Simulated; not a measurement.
# Ag(100) / 4 layers LiH / Ag(100): current against voltage, part 2 of 2

Aim: the current through Ag(100) / 4 layers LiH / Ag(100) against voltage, with the density solved under bias.

unnamed code; plane-wave DFT, PBE+D3(BJ), PAW files; relaxation of a short slab with its lowest layers held; PAW set soft_1 (the session's first sound run).

So far. Step 2 (Relaxation of a short slab): One spacing between layers goes from 2.90 Å at the start to 1.92 Å. The largest force component on a free atom ends at 0.012 eV/Å, under the tolerance of 0.03, after 17 steps.

**3. Current against voltage**

Bulk layers are now laid under and over the relaxed middle, so that the leads repeat exactly. The density is solved on a 7×7 mesh with one point along the slab's normal, since vacuum closes the cell; the transmission takes a finer 18×18 mesh, because tunnelling weighs small parts of the zone. The current is taken at 300 K, and the energy step of 0.036 eV resolves that Fermi function; the density is filled with the wider smearing of 0.1 eV, which the coarser mesh needs. The outer part of each lead acts as a reservoir.

This step: plane-wave DFT, PBE, PAW files; density and current solved under bias between two reservoirs (Landauer), middle relaxed in a short slab, bulk layers laid on; PAW set soft_1.

System of this step: Ag(100) / 4 layers LiH / Ag(100). The cell holds 33 atoms: 25 Ag, 4 H and 4 Li. Its edges and angles: a = 2.889 Å, b = 2.889 Å, c = 70.651 Å, α = 90.0°, β = 90.0°, γ = 90.0°. It derives from LiH and Ag. Regions: left lead, 13 atoms (13 Ag); barrier, 8 atoms (4 H and 4 Li); right lead, 12 atoms (12 Ag). Vacuum lies along c.

Input file input.yaml:

```yaml
crystal:
  lattice:
    - [2.8893797293, 0.0, 0.0]
    - [0.0, 2.8893797293, 0.0]
    - [0.0, 0.0, 70.6508931231]
  atoms:
    - { symbol: Ag, position: [0.0, 0.0, 0.0990787192] }
    - { symbol: Ag, position: [0.5, 0.5, 0.1279969665] }
    - { symbol: Ag, position: [0.0, 0.0, 0.1569152138] }
    - { symbol: Ag, position: [0.5, 0.5, 0.1858334611] }
    - { symbol: Ag, position: [0.0, 0.0, 0.2147517084] }
    - { symbol: Ag, position: [0.5, 0.5, 0.2436699557] }
    - { symbol: Ag, position: [0.0, 0.0, 0.272588203] }
    - { symbol: Ag, position: [0.5, 0.5, 0.3015064504] }
    - { symbol: Ag, position: [0.0, 0.0, 0.3304246977] }
    - { symbol: Ag, position: [0.5, 0.5, 0.359342945] }
    - { symbol: Ag, position: [0.0, 0.0, 0.3882611923] }
    - { symbol: Ag, position: [0.5, 0.5, 0.4174217676] }
    - { symbol: Ag, position: [0.0, 0.0, 0.4462155312] }
    - { symbol: H, position: [0.0, 0.0, 0.4739678539] }
    - { symbol: Li, position: [0.5, 0.5, 0.473429391] }
    - { symbol: H, position: [0.5, 0.5, 0.5007948356] }
    - { symbol: Li, position: [0.0, 0.0, 0.5011811951] }
    - { symbol: H, position: [0.0, 0.0, 0.5283399327] }
    - { symbol: Li, position: [0.5, 0.5, 0.5279730129] }
    - { symbol: H, position: [0.5, 0.5, 0.5551431559] }
    - { symbol: Li, position: [0.0, 0.0, 0.5556925874] }
    - { symbol: Ag, position: [0.5, 0.5, 0.5829169129] }
    - { symbol: Ag, position: [0.0, 0.0, 0.6117388077] }
    - { symbol: Ag, position: [0.5, 0.5, 0.640657055] }
    - { symbol: Ag, position: [0.0, 0.0, 0.6695753023] }
    - { symbol: Ag, position: [0.5, 0.5, 0.6984935496] }
    - { symbol: Ag, position: [0.0, 0.0, 0.727411797] }
    - { symbol: Ag, position: [0.5, 0.5, 0.7563300443] }
    - { symbol: Ag, position: [0.0, 0.0, 0.7852482916] }
    - { symbol: Ag, position: [0.5, 0.5, 0.8141665389] }
    - { symbol: Ag, position: [0.0, 0.0, 0.8430847862] }
    - { symbol: Ag, position: [0.5, 0.5, 0.8720030335] }
    - { symbol: Ag, position: [0.0, 0.0, 0.9009212808] }
kpoints:
  mp_grid: { grid: [7, 7, 1] }
hamiltonian:
  xc: pbe
  pseudopotentials: { kind: paw, paw: { folder: soft_1 } }
scf:
  occupations: { method: fermi_dirac, width: 0.1 }
  max_iter: 80
output:
  current_voltage:
    leads: [[4, 6], [27, 29]]
    bias: [0.25, 0.5, 1.0]
    kmesh: [18, 18]
    de: 0.036
    electrode_ends: [12, 21]
  write_potential: true
  write_density: true
  volumetric_format: npy
  elf: true
```

Command:

```bash
$ dft run input.yaml --threads 4 --pin off --max-ram 15360MiB --backend cpu --events-out ev --progress --plain --runs-dir out
```

Numbers of over 12 decimals in the logs are rounded to 6 here.

Log:

```text
[...]
Crystal: 33 atoms, lattice volume = 589.830 Å³
Basis set: ecut = 420 eV, 11465 PW (Γ)
Bands: 295, of which v1, the nominal top of the filled ones, is band 246 counted from 1 (245 counted from 0)
Symmetry: 8 space group operations
[...]
k-points: 10 of 49
[...]
SCF iter   1: F=—  HF=-190662.870771 eV  |F-HF|=—  |Δ(HF+E_count)|=         —  Δρ=7.40e-2  dr2=9.00e2  ethr=3.10e-3  ⟨swp⟩=6.5  Hψ=10812  notcnv=0  defer=116
[...]
SCF iter  12: F=-190649.790549 eV  HF=-190649.790549 eV  |F-HF|=6.69e-10  |Δ(HF+E_count)|=   2.28e-8  Δρ=1.26e-6  dr2=9.77e-9  ethr=2.04e-11  ⟨swp⟩=14.0  Hψ=13216  notcnv=0
SCF 1 converged in 12 iterations: F = -190649.790549 eV  dr2 = 9.77e-9
[...]
bias +0 V, iteration  1: dr2 4.27e-2 eV, mean Fermi level 12.1240 eV
bias +0 V, iteration  2: dr2 8.41e-3 eV, mean Fermi level 12.1208 eV
bias +0 V, iteration  3: dr2 1.19e-4 eV, mean Fermi level 12.1229 eV
bias +0 V, iteration  4: dr2 1.86e-5 eV, mean Fermi level 12.1236 eV
bias +0 V, iteration  5: dr2 8.56e-7 eV, mean Fermi level 12.1240 eV
bias +0 V, iteration  6: dr2 1.62e-7 eV, mean Fermi level 12.1242 eV
bias +0 V, iteration  7: dr2 2.44e-8 eV, mean Fermi level 12.1243 eV
bias +0.25 V, iteration  1: dr2 9.49e0 eV, mean Fermi level 12.1181 eV
bias +0.25 V, iteration  2: dr2 8.63e-1 eV, mean Fermi level 12.1195 eV
bias +0.25 V, iteration  3: dr2 2.13e-2 eV, mean Fermi level 12.1204 eV
bias +0.25 V, iteration  4: dr2 3.66e-4 eV, mean Fermi level 12.1203 eV
bias +0.25 V, iteration  5: dr2 1.06e-5 eV, mean Fermi level 12.1203 eV
bias +0.25 V, iteration  6: dr2 9.14e-7 eV, mean Fermi level 12.1203 eV
bias +0.25 V, iteration  7: dr2 1.00e-7 eV, mean Fermi level 12.1203 eV
bias +0.25 V, iteration  8: dr2 4.05e-8 eV, mean Fermi level 12.1203 eV
bias +0.5 V, iteration  1: dr2 1.08e-5 eV, mean Fermi level 12.1163 eV
bias +0.5 V, iteration  2: dr2 1.40e-6 eV, mean Fermi level 12.1162 eV
bias +0.5 V, iteration  3: dr2 1.61e-7 eV, mean Fermi level 12.1162 eV
bias +0.5 V, iteration  4: dr2 7.65e-9 eV, mean Fermi level 12.1162 eV
bias +1 V, iteration  1: dr2 3.08e-4 eV, mean Fermi level 12.1085 eV
bias +1 V, iteration  2: dr2 8.70e-5 eV, mean Fermi level 12.1086 eV
bias +1 V, iteration  3: dr2 2.06e-6 eV, mean Fermi level 12.1088 eV
bias +1 V, iteration  4: dr2 1.30e-6 eV, mean Fermi level 12.1089 eV
bias +1 V, iteration  5: dr2 4.54e-8 eV, mean Fermi level 12.1089 eV
transmission: 215 of 2145 steps passed
transmission: 429 of 2145 steps passed
[...]
transmission: 2145 of 2145 steps passed
WARN: The output density's exchange-correlation potential varies sharply where the density is thin. Do not read a vacuum level from v_tot or v_xc, or from such a field of the output density. On a cell that repeats whose density bears no net charge and no dipole along the vacuum's axis use v_es (v_loc + v_h of the components); under efield.dipole_correction with no amplitude use v_es + v_field, which holds any externa [...]
SCF converged after 12 iterations
Free energy (F): -190649.790549 eV
[...]
Internal energy: -190649.620811 eV  (E = F + TS)
E sigma→0 (E₀):  -190649.705680 eV
Entropy (-TS):   -0.169738 eV (-5.144 meV/atom)
Fermi energy:    12.118851 eV
[...]
--- Band table (eV; the first three rows and the last of 10) ---
  k-point 0: bands = [... 242 lower, 9.2097, 9.2097, 9.2917, 9.2917, 9.3015, 9.3015, 9.6750, 9.9768, ... 45 higher]
  k-point 1: bands = [... 242 lower, 9.2106, 9.2653, 9.2780, 9.3314, 9.6806, 9.9766, 10.4589, 10.7578, ... 45 higher]
  k-point 2: bands = [... 242 lower, 9.2024, 9.4973, 9.8394, 10.2208, 10.6760, 11.0510, 11.6204, 11.9635, ... 45 higher]
  k-point 9: bands = [... 242 lower, 14.0222, 14.2364, 14.2975, 14.3787, 14.5386, 14.5880, 14.7812, 14.8067, ... 45 higher]
--- Current–voltage curve ---
  leads      : [4, 6] from 7.00 to 31.53 and [27, 29] from 41.18 to 63.65 Å, reservoirs outside 22.61 and 49.35
  electrodes : end at 31.53 and 41.18 Å
  density    : 320 bands, filled at a thermal energy of 1.000e-1 eV; current at 300 K
  bias (V)   current (A)   every other point   every other energy   edges, levels   drop (V)   electrons moved   misfit (meV)   iterations
        +0      0.0000e0            0.0000e0             0.0000e0        0.0000e0     +0.000            0.00e0          113.7   7
     +0.25     8.6291e-7           8.6293e-7            8.6294e-7      2.0560e-13     +0.241           2.34e-3          113.3   8
      +0.5     1.7318e-6           1.7319e-6            1.7318e-6      3.3688e-12     +0.481           4.68e-3          112.7   4
        +1     3.5086e-6           3.5081e-6            3.5085e-6      1.6205e-12     +0.962           9.35e-3          111.5   5
  At 0 V the conductance is 3.4459e-6 S, 4.1275e13 S/m².
```

Elapsed: 7.4 min, on 4 threads of Intel Xeon Platinum 8488C (Sapphire Rapids), shared host; peak memory 4.7 GiB.

The column dr2 measures how far the density is from self-consistency, as an energy; F and HF (Harris–Foulkes) agree once it is small.

This step gave:

| Item | Value |
| --- | --- |
| free energy | -190649.7905 eV |
| energy at zero smearing | -190649.7057 eV |
| Fermi energy | 12.12 eV |
| conductance at 0 V | 4.13e13 S/m² |
| conductance at 0 V per cell | 0.04447 G₀ |
| current at 0.25 V | 8.63e-7 A |
| voltage drop at 0.25 V | 0.2408 V |
| current at 0.5 V | 1.73e-6 A |
| voltage drop at 0.5 V | 0.4814 V |
| current at 1 V | 3.51e-6 A |
| voltage drop at 1 V | 0.9618 V |
| cell area | 8.349 Å² |
| I/V at the lowest positive bias, per cell | 0.04455 G₀ |

Cell area 8.349 Å². The current through one cell, I by bias:

```csv
bias (V),"current through one cell, I (μA)"
0.000,0
0.250,0.863
0.500,1.73
1.000,3.51
```

Curves for up to five of the biases; the window between the two Fermi levels is ±V/2. The transmission per spin, zone mean by energy, zero at the mean Fermi level; read off at these points:

```csv
energy (eV),0 V,0.25 V,0.5 V,1 V
-0.792,-,-,-,0.0387
-0.720,-,-,-,0.0389
-0.648,-,-,-,0.0389
-0.612,-,-,-,0.0392
-0.540,-,-,0.0396,0.0395
-0.468,-,-,0.0400,0.0399
-0.396,-,0.0404,0.0400,0.0404
-0.360,-,0.0407,0.0407,0.0407
-0.288,0.0412,0.0413,0.0413,0.0413
-0.216,0.0419,0.0419,0.0419,0.0419
-0.144,0.0427,0.0427,0.0427,0.0426
-0.108,0.0431,0.0431,0.0431,0.0431
-0.036,0.0440,0.0440,0.0440,0.0440
0.000,0.0445,0.0445,0.0445,0.0444
0.036,0.0450,0.0449,0.0450,0.0450
0.108,0.0461,0.0461,0.0461,0.0460
0.144,0.0467,0.0467,0.0467,0.0466
0.216,0.0479,0.0479,0.0479,0.0479
0.288,0.0493,0.0493,0.0493,0.0492
0.360,-,0.0509,0.0508,0.0507
0.396,-,0.0517,0.0517,0.0516
0.468,-,-,0.0534,0.0533
0.540,-,-,0.0553,0.0551
0.612,-,-,-,0.0572
0.648,-,-,-,0.0583
0.720,-,-,-,0.0606
0.792,-,-,-,0.0631
```

Open channels of the leads at 0 V, zone mean against energy, zero at the Fermi level:

```csv
energy (eV),channels left,channels right
-0.288,0.892,0.904
-0.252,0.904,0.904
-0.216,0.904,0.904
-0.180,0.904,0.904
-0.144,0.904,0.904
-0.108,0.904,0.904
-0.072,0.904,0.904
-0.036,0.904,0.880
0.000,0.929,0.929
0.036,0.929,0.929
0.072,0.929,0.954
0.108,0.954,0.954
0.144,0.954,0.954
0.180,0.954,0.954
0.216,0.954,0.954
0.252,0.929,0.929
0.288,0.941,0.941
```

Table of Hartree potential energy less that at 0 V, planar mean by z:

```csv
z (Å),0.25 V (eV),0.5 V (eV),1 V (eV)
0.0,-0.00224,-0.00391,-0.0132
2.5,0.0540,0.109,0.215
5.0,0.107,0.215,0.429
7.5,0.120,0.240,0.480
10.0,0.120,0.239,0.478
12.5,0.119,0.237,0.474
15.0,0.119,0.237,0.474
17.5,0.117,0.234,0.468
20.0,0.116,0.232,0.463
22.5,0.117,0.234,0.468
25.0,0.116,0.233,0.466
27.5,0.117,0.233,0.466
30.0,0.114,0.227,0.454
32.5,0.106,0.213,0.428
35.0,0.0392,0.0793,0.163
37.5,-0.0411,-0.0813,-0.158
40.0,-0.109,-0.218,-0.432
42.5,-0.121,-0.242,-0.483
45.0,-0.125,-0.250,-0.498
47.5,-0.124,-0.248,-0.495
50.0,-0.124,-0.248,-0.494
52.5,-0.122,-0.245,-0.489
55.0,-0.125,-0.250,-0.500
57.5,-0.127,-0.254,-0.508
60.0,-0.127,-0.254,-0.509
62.5,-0.128,-0.255,-0.509
65.0,-0.123,-0.248,-0.498
67.5,-0.0732,-0.146,-0.301
70.0,-0.0169,-0.0333,-0.0727
```

Electrostatic potential energy in the ca plane at fractional y = 0.000, with atoms of Ag and H and Li within 0.2 Å of it. With pseudopotentials it is smooth inside the atoms' cores, unlike the true potential.

Values in eV, 5 rows by 16 columns, each cell a mean:
```
 14  -6 -11  11  15  -4 -12   6   4   3  -6   9   6   0  -2  14
 14   8   2  13  13   9   1  13  13  12  11  13  13  11  11  13
 13  13  12  14  13  13  11  13  13  13  13  13  13  13  13  13
 14   2  -6  13  14   4  -8  11  13  10   7  13  13   9   8  14
 14  -7  -7  10  15  -5  -7   3  -3   0 -10   6   1  -4  -6  14
```
Columns run along c (16.0 Å, from fractional 0.36 to 0.59 of the cell; values clipped at the 3rd and 97th percentile), rows up along a (2.9 Å). Atoms in or near the plane, at fractional coordinates: Ag at (0.39, 0.00), Ag at (0.45, 0.00), H at (0.47, 0.00), Li at (0.50, 0.00), H at (0.53, 0.00), Li at (0.56, 0.00).

ELF in the ca plane at fractional y = 0.000, with atoms of Ag and H and Li within 0.2 Å of it. It is the smooth field of the valence electrons, not physical close to the nuclei.

Ten even steps from '0' (0.31 × 1e-1) to '9' (10.00 × 1e-1), each cell a mean:
```
31699950582189999117700111113466421111124664
21489830000069997100001111112344311111113443
11245310000025652000001111111122111111111221
11111000000001110000011111111111111111111111
11122100000012321000001111111111111111111111
21378620000047885100001111111233211111112332
31599940241179998103300111112455321111123554
41699950794089999139810111113577421111124775
```
Columns run along c (16.0 Å, from fractional 0.46 to 0.68 of the cell), rows up along a (2.9 Å). Atoms in or near the plane, at fractional coordinates: H at (0.47, 0.00), Li at (0.50, 0.00), H at (0.53, 0.00), Li at (0.56, 0.00), Ag at (0.61, 0.00), Ag at (0.67, 0.00).

Valence density in the ca plane at fractional y = 0.000, with atoms of Ag and H and Li within 0.2 Å of it. It is the smooth field of the valence electrons, not physical close to the nuclei.

Ten steps, logarithmic in the rise over the least value, from '0' (0 e/Å³) to '9' (20 e/Å³), each cell a mean:
```
20000147996210001379973223210365102332015640
10000125664100001246652111100011001111001200
10110112332101110123321000000000000000000000
01111001111001110011110000000000000000000000
01111011211001110112210000000000000000000000
10000124543100001135531111000000000110000000
10000137885210001368863122210244001221003420
20000158997310001479984234310577202442016750
```
Columns run along c (16.0 Å, from fractional 0.35 to 0.57 of the cell), rows up along a (2.9 Å). Atoms in or near the plane, at fractional coordinates: Ag at (0.39, 0.00), Ag at (0.45, 0.00), H at (0.47, 0.00), Li at (0.50, 0.00), H at (0.53, 0.00), Li at (0.56, 0.00).

The biased cycles converged, and the potential of a lead differs from one period to the next by at most 114 meV, more than the few hundredths of an eV wanted.

By hand: at 1 V the transmission averages 0.0452 per spin between −V/2 and V/2, so I ≈ G0 T V = 7.748×10⁻⁵ S × 0.0452 × 1 V = 3.5e-6 A, against 3.5e-6 A from the program's sum.

**4. Slope of the curve**

This step: plane-wave DFT, PBE, PAW files; density and current solved under bias between two reservoirs (Landauer), differences of the sweep; PAW set soft_1.

The dI/dV by differences by bias:

```csv
bias (V),dI/dV by differences (G0 a cell)
0.125,0.0445
0.375,0.0449
0.750,0.0459
```

**5. Results**

```json
{"conductance at 0 V": "4.1e13 S/m²", "current density at 0.25 V": "1.03e13 A/m²", "current density at 0.5 V": "2.07e13 A/m²", "current density at 1 V": "4.20e13 A/m²", "voltage drop at 1 V": "0.962 V"}
```

In words: The junction passes 4.2e13 A/m² at 1 V and has a conductance of 4.1e13 S/m² at 0 V. With 0.044 G0 per surface cell the junction is in the tunnelling regime. 96.2 % of the bias falls between the cuts in the two leads at 1 V, the rest at the reservoirs. I/V changes by a factor of 1.0 from 0.25 to 1 V: the curve is close to ohmic. The leads' potential fails to repeat by up to 114 meV, more than the few hundredths of an eV wanted. On every other k-point the current differs by up to 0.013 % (at 1 V), a sign, though no proof, that the mesh serves. A semilocal functional makes the barrier's gap too small, which is expected to leave the current too high. The LiH is strained by 0.078 % in plane.

[Logs are printed without paths, hosts, clocks, repeated set-up lines and the standing remarks that a program may print on its own settings, such as how far it seeks lower states.]

[Hosts, paths, dates, database ids (printed as entryN), source tags and the programs' standing remarks are cut or masked in the printed files.]
